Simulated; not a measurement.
# Simulated STM of Rh(110)-(2x1)-Te, shortbridge site

Wanted: filled- and empty-state images of Rh(110)-(2x1)-Te, shortbridge site.

Method: plane-wave DFT, PBEsol, built-in PAW, in the first sound run; inputs show where later runs differ.

## (1) Set-up

The cell holds 11 atoms: 10 Rh and 1 Te. Its edges and angles: a = 3.800 Å, b = 5.374 Å, c = 24.894 Å, α = 90.0°, β = 90.0°, γ = 90.0°. Vacuum lies along c.

## (2) Relaxation

The structure is relaxed first, because levels and dipoles at a surface follow the positions of the outer atoms.

File input.yaml:

```yaml
crystal:
  lattice:
    - [3.8, 0.0, 0.0]
    - [0.0, 5.374011537, 0.0]
    - [0.0, 0.0, 24.8936543688]
  atoms:
    - { symbol: Rh, position: [0.0, 0.0, 0.3414524792] }
    - { symbol: Rh, position: [0.0, 0.5, 0.3414524792] }
    - { symbol: Rh, position: [0.5, 0.25, 0.3954221722] }
    - { symbol: Rh, position: [0.5, 0.75, 0.3954221722] }
    - { symbol: Rh, position: [0.0, 0.0, 0.4493918652] }
    - { symbol: Rh, position: [0.0, 0.5, 0.4493918652] }
    - { symbol: Rh, position: [0.5, 0.25, 0.5033615582] }
    - { symbol: Rh, position: [0.5, 0.75, 0.5033615582] }
    - { symbol: Rh, position: [0.0, 0.0, 0.5573312512] }
    - { symbol: Rh, position: [0.0, 0.5, 0.5573312512] }
    - { symbol: Te, position: [0.0, 0.25, 0.6585475208] }
kpoints:
  mp_grid: { grid: [7, 5, 1] }
hamiltonian:
  xc: pbesol
scf:
  occupations: { method: fermi_dirac, width: 0.1 }
  convergence: { dr2_threshold: 1.0e-08 }
efield:
  axis: 3
  dipole_correction: true
  ramp_position: 0.97
  ramp_width: 0.06
relax:
  f_tol: 0.015
  max_steps: 90
  constraints: [{ sites: [0, 1, 2, 3] }]
output:
  write_potential: true
  write_density: true
  volumetric_format: npy
```

Launch:

```bash
> dft run input.yaml --threads 4 --pin off --max-ram 6144MiB --backend cpu --events-out ev --progress --plain --runs-dir out
```

Numbers of over 12 decimals in the logs are rounded to 6 here.

The program printed:

```text
Engine: dft, aarch64-unknown-linux-gnu
Pseudopotentials: kind: paw
Pseudopotential: Rh, paw, valence charge 17, recommended cutoff 420 eV (normal), Rh.paw
Pseudopotential: Te, paw, valence charge 16, recommended cutoff 420 eV (normal), Te.paw
Functional definition: PBEsol
  exchange = pbesol_x
  correlation = pbesol_c
Crystal: 11 atoms, lattice volume = 508.359 Å³
Basis set: ecut = 420 eV, 9859 PW (Γ), exchange–correlation on 54×72×360 points (8 copies of the dense FFT grid, shifted against one another)
Bands: 112, of which v1, the nominal top of the filled ones, is band 93 counted from 1 (92 counted from 0)
Symmetry: 4 space group operations
Space group: Pmm2 (ITA 25), of the structure as read, at distance tolerance 8.0e-5 Å
k-points: 12 of 35
Non-local potential: Rh, projectors of the file, l = 0: 3, l = 1: 2, l = 2: 2, l = 3: 1
Non-local potential: Te, projectors of the file, l = 0: 2, l = 1: 2, l = 2: 2, l = 3: 2
PAW form: soft (Blöchl's): semilocal exchange-correlation on the pseudo side does not see the compensation charge
PAW frozen core: Rh, regenerated for the run's functional, and the local potential with it (the file was generated under x = pbe(κ = 0.804, μ = 0.219515), c = pbe(β = 0.066725))
PAW frozen core: Te, regenerated for the run's functional, and the local potential with it (the file was generated under x = pbe(κ = 0.804, μ = 0.219515), c = pbe(β = 0.066725))
PAW one-centre angular grid: Rh, 590 points (default); XC on 64 Gauss nodes
PAW one-centre angular grid: Te, 590 points (default); XC on 64 Gauss nodes
Initial density: superposition of atomic densities (neutral atoms: chi_scale 0, normalization atom), corrected by the library's trained network
Initial wavefunctions: pseudopotential atomic-orbital guess
Functional: x = pbesol(κ = 0.804, μ = 0.123457), c = pbesol(β = 0.046)
SCF iter   1: F=—  HF=-70282.679921 eV  |F-HF|=—  |Δ(HF+E_count)|=         —  Δρ=1.00e-2  dr2=2.87e0  ethr=1.77e-3  p=-0.010 e·Å  D=-3.50e-3 V/Å  ΔV_dip=0.09 eV  dr2_dipole=9.73e-1  V_vac-E_F(+/−)=4.63/4.54 eV  ⟨swp⟩=8.0  Hψ=5793  notcnv=0  defer=13
efield: sawtooth ramp at fractional position 0.9700 (set: `efield.ramp_position`, or a place that a band, a saddle search or an elastic batch's reference lends), width 0.0600; the density the first Hamiltonian is built on has a dipole p = -0.010 e·Å; the dipole correction subtracts the counter field D = -3.50e-3 V/Å, which shifts the + side's vacuum level by +0.09 eV against the − side's; the planar-averaged density in the ramp window peaks in size at 2.0e-5 e/Å³
preconditioner: auto → LDOS  [metal: Δε(μ)=0.021 eV  Ē_g=5.267 eV  σ=0.100 eV  W_gap=0.05  n_scr=110 (ndim 8)  ℏωp=16.1 eV  f_vac=0.591  D(μ)=18.96/eV (n_scr^D=158)  β→1.0]
SCF iter   2: F=—  HF=-70282.589419 eV  |F-HF|=—  |Δ(HF+E_count)|=   9.05e-2  Δρ=6.00e-3  dr2=1.94e-1  ethr=1.54e-3  p=-0.024 e·Å  D=-8.41e-3 V/Å  ΔV_dip=0.21 eV  dr2_dipole=3.18e-2  V_vac-E_F(+/−)=5.03/4.82 eV  ⟨swp⟩=2.2  Hψ=1650  notcnv=0  defer=31
SCF iter   3: F=—  HF=-70282.568723 eV  |F-HF|=—  |Δ(HF+E_count)|=   2.07e-2  Δρ=1.49e-3  dr2=1.84e-2  ethr=1.04e-4  p=-0.021 e·Å  D=-7.56e-3 V/Å  ΔV_dip=0.19 eV  dr2_dipole=3.05e-3  V_vac-E_F(+/−)=4.99/4.80 eV  ⟨swp⟩=2.0  Hψ=2062  notcnv=0  defer=31
SCF iter   4: F=—  HF=-70282.567315 eV  |F-HF|=—  |Δ(HF+E_count)|=   1.41e-3  Δρ=3.53e-4  dr2=8.24e-4  ethr=9.91e-6  p=-0.021 e·Å  D=-7.36e-3 V/Å  ΔV_dip=0.18 eV  dr2_dipole=1.78e-5  V_vac-E_F(+/−)=5.01/4.83 eV  ⟨swp⟩=2.0  Hψ=1831  notcnv=0  defer=31
SCF iter   5: F=—  HF=-70282.567327 eV  |F-HF|=—  |Δ(HF+E_count)|=   1.25e-5  Δρ=1.46e-4  dr2=2.66e-4  ethr=4.43e-7  p=-0.020 e·Å  D=-7.10e-3 V/Å  ΔV_dip=0.18 eV  dr2_dipole=9.92e-8  V_vac-E_F(+/−)=5.02/4.84 eV  ⟨swp⟩=3.1  Hψ=2642  notcnv=0  defer=31
SCF iter   6: F=—  HF=-70282.567360 eV  |F-HF|=—  |Δ(HF+E_count)|=   3.26e-5  Δρ=9.61e-5  dr2=6.95e-5  ethr=1.43e-7  p=-0.019 e·Å  D=-6.90e-3 V/Å  ΔV_dip=0.17 eV  dr2_dipole=6.09e-8  V_vac-E_F(+/−)=5.02/4.85 eV  ⟨swp⟩=2.2  Hψ=1837  notcnv=0  defer=31
SCF iter   7: F=—  HF=-70282.567192 eV  |F-HF|=—  |Δ(HF+E_count)|=   1.68e-4  Δρ=2.28e-5  dr2=5.37e-6  ethr=3.74e-8  p=-0.019 e·Å  D=-6.75e-3 V/Å  ΔV_dip=0.17 eV  dr2_dipole=8.85e-9  V_vac-E_F(+/−)=5.03/4.86 eV  ⟨swp⟩=1.5  Hψ=1464  notcnv=0  defer=31
SCF iter   8: F=—  HF=-70282.566685 eV  |F-HF|=—  |Δ(HF+E_count)|=   5.07e-4  Δρ=6.74e-6  dr2=4.67e-7  ethr=2.89e-9  p=-0.019 e·Å  D=-6.67e-3 V/Å  ΔV_dip=0.17 eV  dr2_dipole=9.37e-9  V_vac-E_F(+/−)=5.03/4.86 eV  ⟨swp⟩=2.0  Hψ=1916  notcnv=0  defer=31
SCF iter   9: F=—  HF=-70282.566685 eV  |F-HF|=—  |Δ(HF+E_count)|=   2.28e-7  Δρ=2.65e-6  dr2=5.77e-8  ethr=2.51e-10  p=-0.019 e·Å  D=-6.65e-3 V/Å  ΔV_dip=0.17 eV  dr2_dipole=8.32e-10  V_vac-E_F(+/−)=5.03/4.86 eV  ⟨swp⟩=2.0  Hψ=1898  notcnv=0  defer=31
SCF iter  10: F=—  HF=-70282.566685 eV  |F-HF|=—  |Δ(HF+E_count)|=   3.11e-8  Δρ=1.24e-6  dr2=1.36e-8  ethr=5.38e-12  p=-0.019 e·Å  D=-6.63e-3 V/Å  ΔV_dip=0.17 eV  dr2_dipole=9.57e-12  V_vac-E_F(+/−)=5.03/4.86 eV  ⟨swp⟩=10.1  Hψ=9726  notcnv=0
SCF iter  11: F=-70282.566685 eV  HF=-70282.566685 eV  |F-HF|=1.64e-8  |Δ(HF+E_count)|=   3.32e-8  Δρ=4.91e-7  dr2=1.79e-9  ethr=5.38e-12  p=-0.019 e·Å  D=-6.62e-3 V/Å  ΔV_dip=0.16 eV  dr2_dipole=2.40e-11  V_vac-E_F(+/−)=5.03/4.86 eV  ⟨swp⟩=9.0  Hψ=8774  notcnv=0
SCF 1 converged in 11 iterations: F = -70282.566685 eV  dr2 = 1.79e-9
  greatest PAW one-centre occupation: 1.000 electrons in one spin orbital (limit 2), on the Rh atom at site 5 (counted from 0), in its partial waves of l = 0
relax step   1: F+E_penalty+E_count = -70282.56668548 eV  Δ(F+E_penalty+E_count) = +0.000e0 eV  max|allowed force component| = 2.627e0 eV/Å  Δτ_max = 0.0000 Å  (11 SCF iters, accepted)
Initial density: handed on by an earlier stage of this run
Initial wavefunctions: those handed on with the density
iter 1 solved again at ethr=9.67e-5 eV; its pass at ethr=3.10e-3 eV (dr2=1.80e-1 eV) is discarded
SCF iter   1: F=—  HF=-70283.068396 eV  |F-HF|=—  |Δ(HF+E_count)|=         —  Δρ=3.84e-3  dr2=1.72e-1  ethr=9.67e-5  p=-0.019 e·Å  D=-6.62e-3 V/Å  ΔV_dip=0.16 eV  dr2_dipole=2.61e-2  V_vac-E_F(+/−)=5.03/4.86 eV  ⟨swp⟩=2.0  Hψ=4671  notcnv=0  defer=26
[...]
SCF 3 converged in 10 iterations: F = -70283.320010 eV  dr2 = 3.03e-9
relax step   3: F+E_penalty+E_count = -70283.32001013 eV  Δ(F+E_penalty+E_count) = -2.683e-1 eV  max|allowed force component| = 4.225e-1 eV/Å  Δτ_max = 0.1980 Å  (10 SCF iters, accepted)
[...]
relax step   4: F+E_penalty+E_count = -70283.41417914 eV  Δ(F+E_penalty+E_count) = -9.417e-2 eV  max|allowed force component| = 1.772e-1 eV/Å  Δτ_max = 0.1948 Å  (10 SCF iters, accepted)
[...]
relax step   5: F+E_penalty+E_count = -70283.42025715 eV  Δ(F+E_penalty+E_count) = -6.078e-3 eV  max|allowed force component| = 1.535e-1 eV/Å  Δτ_max = 0.0305 Å  (9 SCF iters, accepted)
SCF iter   1: F=—  HF=-70283.423153 eV  |F-HF|=—  |Δ(HF+E_count)|=         —  Δρ=6.17e-4  dr2=7.28e-4  ethr=7.54e-6  p=0.010 e·Å  D=3.46e-3 V/Å  ΔV_dip=-0.09 eV  dr2_dipole=3.08e-7  V_vac-E_F(+/−)=4.67/4.76 eV  ⟨swp⟩=2.6  Hψ=2523  notcnv=0  defer=27
efield: sawtooth ramp at fractional position 0.9700 (set: `efield.ramp_position`, or a place that a band, a saddle search or an elastic batch's reference lends), width 0.0600; the density the first Hamiltonian is built on has a dipole p = 0.010 e·Å; the dipole correction subtracts the counter field D = 3.46e-3 V/Å, which shifts the + side's vacuum level by -0.09 eV against the − side's; the planar-averaged density in the ramp window peaks in size at 5.3e-6 e/Å³
preconditioner: auto → LDOS  [metal: Δε(μ)=0.024 eV  Ē_g=5.531 eV  σ=0.100 eV  W_gap=0.06  n_scr=110 (ndim 8)  ℏωp=16.1 eV  f_vac=0.607  D(μ)=17.34/eV (n_scr^D=140)  β→1.0]
SCF iter   2: F=—  HF=-70283.423089 eV  |F-HF|=—  |Δ(HF+E_count)|=   6.42e-5  Δρ=2.12e-4  dr2=1.93e-4  ethr=3.91e-7  p=0.010 e·Å  D=3.54e-3 V/Å  ΔV_dip=-0.09 eV  dr2_dipole=4.44e-6  V_vac-E_F(+/−)=4.67/4.76 eV  ⟨swp⟩=3.2  Hψ=3251  notcnv=0  defer=27
SCF iter   3: F=—  HF=-70283.423061 eV  |F-HF|=—  |Δ(HF+E_count)|=   2.87e-5  Δρ=9.00e-5  dr2=5.91e-5  ethr=1.04e-7  p=0.010 e·Å  D=3.47e-3 V/Å  ΔV_dip=-0.09 eV  dr2_dipole=2.76e-6  V_vac-E_F(+/−)=4.67/4.76 eV  ⟨swp⟩=2.2  Hψ=2237  notcnv=0  defer=27
SCF iter   4: F=—  HF=-70283.422904 eV  |F-HF|=—  |Δ(HF+E_count)|=   1.56e-4  Δρ=2.86e-5  dr2=4.12e-6  ethr=3.18e-8  p=0.010 e·Å  D=3.49e-3 V/Å  ΔV_dip=-0.09 eV  dr2_dipole=2.89e-7  V_vac-E_F(+/−)=4.67/4.76 eV  ⟨swp⟩=2.2  Hψ=1996  notcnv=0  defer=27
SCF iter   5: F=—  HF=-70283.422378 eV  |F-HF|=—  |Δ(HF+E_count)|=   5.26e-4  Δρ=9.41e-6  dr2=8.63e-7  ethr=2.21e-9  p=0.010 e·Å  D=3.49e-3 V/Å  ΔV_dip=-0.09 eV  dr2_dipole=2.89e-9  V_vac-E_F(+/−)=4.67/4.76 eV  ⟨swp⟩=2.9  Hψ=2307  notcnv=0  defer=27
SCF iter   6: F=—  HF=-70283.422379 eV  |F-HF|=—  |Δ(HF+E_count)|=   3.74e-7  Δρ=3.89e-6  dr2=1.49e-7  ethr=4.64e-10  p=0.010 e·Å  D=3.50e-3 V/Å  ΔV_dip=-0.09 eV  dr2_dipole=2.18e-10  V_vac-E_F(+/−)=4.67/4.76 eV  ⟨swp⟩=2.1  Hψ=1789  notcnv=0  defer=27
SCF iter   7: F=—  HF=-70283.422379 eV  |F-HF|=—  |Δ(HF+E_count)|=   2.10e-7  Δρ=1.36e-6  dr2=1.95e-8  ethr=8.03e-11  p=0.010 e·Å  D=3.50e-3 V/Å  ΔV_dip=-0.09 eV  dr2_dipole=1.28e-9  V_vac-E_F(+/−)=4.67/4.76 eV  ⟨swp⟩=2.2  Hψ=1933  notcnv=0  defer=27
SCF iter   8: F=-70283.422379 eV  HF=-70283.422379 eV  |F-HF|=1.20e-8  |Δ(HF+E_count)|=   2.53e-8  Δρ=4.68e-7  dr2=2.99e-9  ethr=5.38e-12  p=0.010 e·Å  D=3.50e-3 V/Å  ΔV_dip=-0.09 eV  dr2_dipole=3.65e-10  V_vac-E_F(+/−)=4.67/4.76 eV  ⟨swp⟩=9.3  Hψ=8963  notcnv=0
SCF 6 converged in 8 iterations: F = -70283.422379 eV  dr2 = 2.99e-9
relax step   6: F+E_penalty+E_count = -70283.42237885 eV  Δ(F+E_penalty+E_count) = -2.122e-3 eV  max|allowed force component| = 5.786e-3 eV/Å  Δτ_max = 0.0097 Å  (8 SCF iters, accepted)
NSCF: frozen V_eff on 12 k-points
the band table was solved once a step of the walk had ended and its energy, with any forces and stress, was formed, with the checks that follow a solve (7084 applications of the Hamiltonian). They found nothing against the state; the energy, forces and stress were not computed again (output.eigenvalues in the input reference)
WARN: The output density's exchange-correlation potential varies sharply where the density is thin. Do not read a vacuum level from v_tot or v_xc, or from such a field of the output density. On a cell that repeats whose density bears no net charge and no dipole along the vacuum's axis use v_es (v_loc + v_h of the components); under efield.dipole_correction with no amplitude use v_es + v_field, which holds any externa [...]
SCF converged after 8 iterations
Free energy (F): -70283.422379 eV
Harris-Foulkes:  -70283.422379 eV  (|F-HF|=1.20e-8)
Internal energy: -70282.845080 eV  (E = F + TS)
E sigma→0 (E₀):  -70283.133730 eV
Entropy (-TS):   -0.577298 eV (-52.482 meV/atom)
Fermi energy:    3.393669 eV
Dipole field:    D = 0.003514 V/Å  (p = 0.009873 e·Å, saw-weighted, corrected)
Work function:   Φ+ = 4.6726 eV   Φ− = 4.7601 eV
Levels:          The Fermi level and band energies are counted from a zero that moves with the ramp; work functions are not
--- Per-component energies (eV) ---
  E_band       = -4374.330455
  E_kinetic    = 5904.617160
  E_local      = -322256.263614  (includes V_loc(G=0)·N_el)
  E_nonlocal   = 3267.035029
  E_hartree    = 157341.556692
  E_xc         = -2318.989059
  E_vxc        = -2869.667830  (∫ρ·V_xc dr)
  E_paw        = -39827.508017  (= ΣΔE_a)
  E_vpaw       = -3103.766082  (= ΣTr[D̂ρ^β])
  E_aug_tail   = 0.007972  (compensation charges beyond the density's cutoff)
  E_efield     = 0.000017  (sawtooth field / dipole correction)
  E_vefield    = 0.584849  (∫n·V_field dr)
  E_ewald      = 127603.561927
  E_core_change = 3.136812  (= ΣΔE_core)
  E_smearing   = -0.577298  (= −TS)
  E_closure    = -0.000000  (closes the sum)
  Σ components = -70283.422379   (vs F -70283.422379, Δ=0.00e0)
--- Forces (eV/Å), atoms counted from 1 ---
  atom   1  Rh     0.00000000    -0.07596265     0.94775310
  atom   2  Rh     0.00000000     0.07596265     0.94775310
  atom   3  Rh     0.00000000     0.00000000    -0.96101615
  atom   4  Rh     0.00000000     0.00000000    -0.94532713
  atom   5  Rh     0.00000000    -0.00069759     0.00578645
  atom   6  Rh     0.00000000     0.00069759     0.00578645
  atom   7  Rh     0.00000000     0.00000000     0.00179156
  atom   8  Rh     0.00000000     0.00000000     0.00566998
  atom   9  Rh     0.00000000    -0.00356265    -0.00373173
  atom  10  Rh     0.00000000     0.00356265    -0.00373173
  atom  11  Te     0.00000000     0.00000000    -0.00075878
  max |Σ_I F_I| component: 2.49e-5 eV/Å
--- Band table (eV; the first three rows and the last of 12) ---
  k-point 0: bands = [... 89 lower, 3.2002, 3.3517, 3.4078, 3.5636, 3.7409, 3.7927, 3.9943, 4.0262, ... 15 higher]
  k-point 1: bands = [... 89 lower, 3.1330, 3.3787, 3.4231, 3.4934, 3.6573, 3.7131, 3.7802, 3.9735, ... 15 higher]
  k-point 2: bands = [... 89 lower, 2.9253, 2.9517, 2.9822, 3.2195, 3.3435, 3.4695, 3.5460, 3.6366, ... 15 higher]
  k-point 11: bands = [... 89 lower, 2.5599, 2.6815, 2.8628, 3.0613, 3.1707, 3.2706, 3.3349, 3.5246, ... 15 higher]
--- Relaxed structure (6 steps of the walk, 6 accepted, 0 SCFs on fresh bases) ---
  F+E_penalty+E_count = -70283.42237885 eV   max|allowed force component| = 5.786e-3 eV/Å
  atoms:
    - { symbol: Rh, position: [0.0, 0.0, 0.3414524792] }
    - { symbol: Rh, position: [0.0, 0.5, 0.3414524792] }
    - { symbol: Rh, position: [0.5, 0.25, 0.3954221722] }
    - { symbol: Rh, position: [0.5, 0.75, 0.3954221722] }
    - { symbol: Rh, position: [0, 0.00116178, 0.446992] }
    - { symbol: Rh, position: [0.0, 0.498838, 0.446992] }
    - { symbol: Rh, position: [0.5, 0.25, 0.502413] }
    - { symbol: Rh, position: [0.5, 0.75, 0.503797] }
    - { symbol: Rh, position: [0, -0.00839522, 0.552467] }
    - { symbol: Rh, position: [0, 0.508395, 0.552467] }
    - { symbol: Te, position: [0.0, 0.25, 0.635884] }
```

Run time: 2.3 min. Hardware: 4 threads of Arm Neoverse V1, shared host; peak memory 1.5 GiB.

Relaxation path:

| step | energy less that of the first step (eV) | largest force component (eV/Å) |
| --- | --- | --- |
| 1 | 0.0000 | 2.6267 |
| 2 | -0.4850 | 2.0123 |
| 3 | -0.7533 | 0.4225 |
| 4 | -0.8475 | 0.1772 |
| 5 | -0.8536 | 0.1535 |
| 6 | -0.8557 | 0.0058 |

The run keeps the 4 symmetry operations that it works with, so distortions that break them were not tested.

The atoms that moved most (Å):

| atom | dx | dy | dz | length |
| --- | --- | --- | --- | --- |
| Te11 | 0.000 | 0.000 | -0.564 | 0.564 |
| Rh10 | 0.000 | 0.045 | -0.121 | 0.129 |
| Rh9 | 0.000 | -0.045 | -0.121 | 0.129 |
| Rh5 | 0.000 | 0.006 | -0.060 | 0.060 |
| Rh6 | 0.000 | -0.006 | -0.060 | 0.060 |
| Rh7 | 0.000 | 0.000 | -0.024 | 0.024 |
| Rh8 | 0.000 | 0.000 | 0.011 | 0.011 |

Numbers from this step:

```
energy at zero smearing        : -70283.1337 eV
work function, upper face      : 4.673 eV
work function, lower face      : 4.760 eV
dipole along the normal        : 0.009873 e·Å
step between the vacuum levels : -0.08748 eV
```

The relaxation took 6 steps and lowered the energy by 0.86 eV; the largest force on the free atoms ends at 0.0058 eV/Å.

The work function of the upper face is 4.67 eV.

[end of part 1 of 4]

[Logs are printed without paths, hosts, clocks, repeated set-up lines and the standing remarks that a program may print on its own settings, such as how far it seeks lower states.]

[Hosts, paths, dates, database ids (printed as entryN), source tags and the programs' standing remarks are cut or masked in the printed files.]
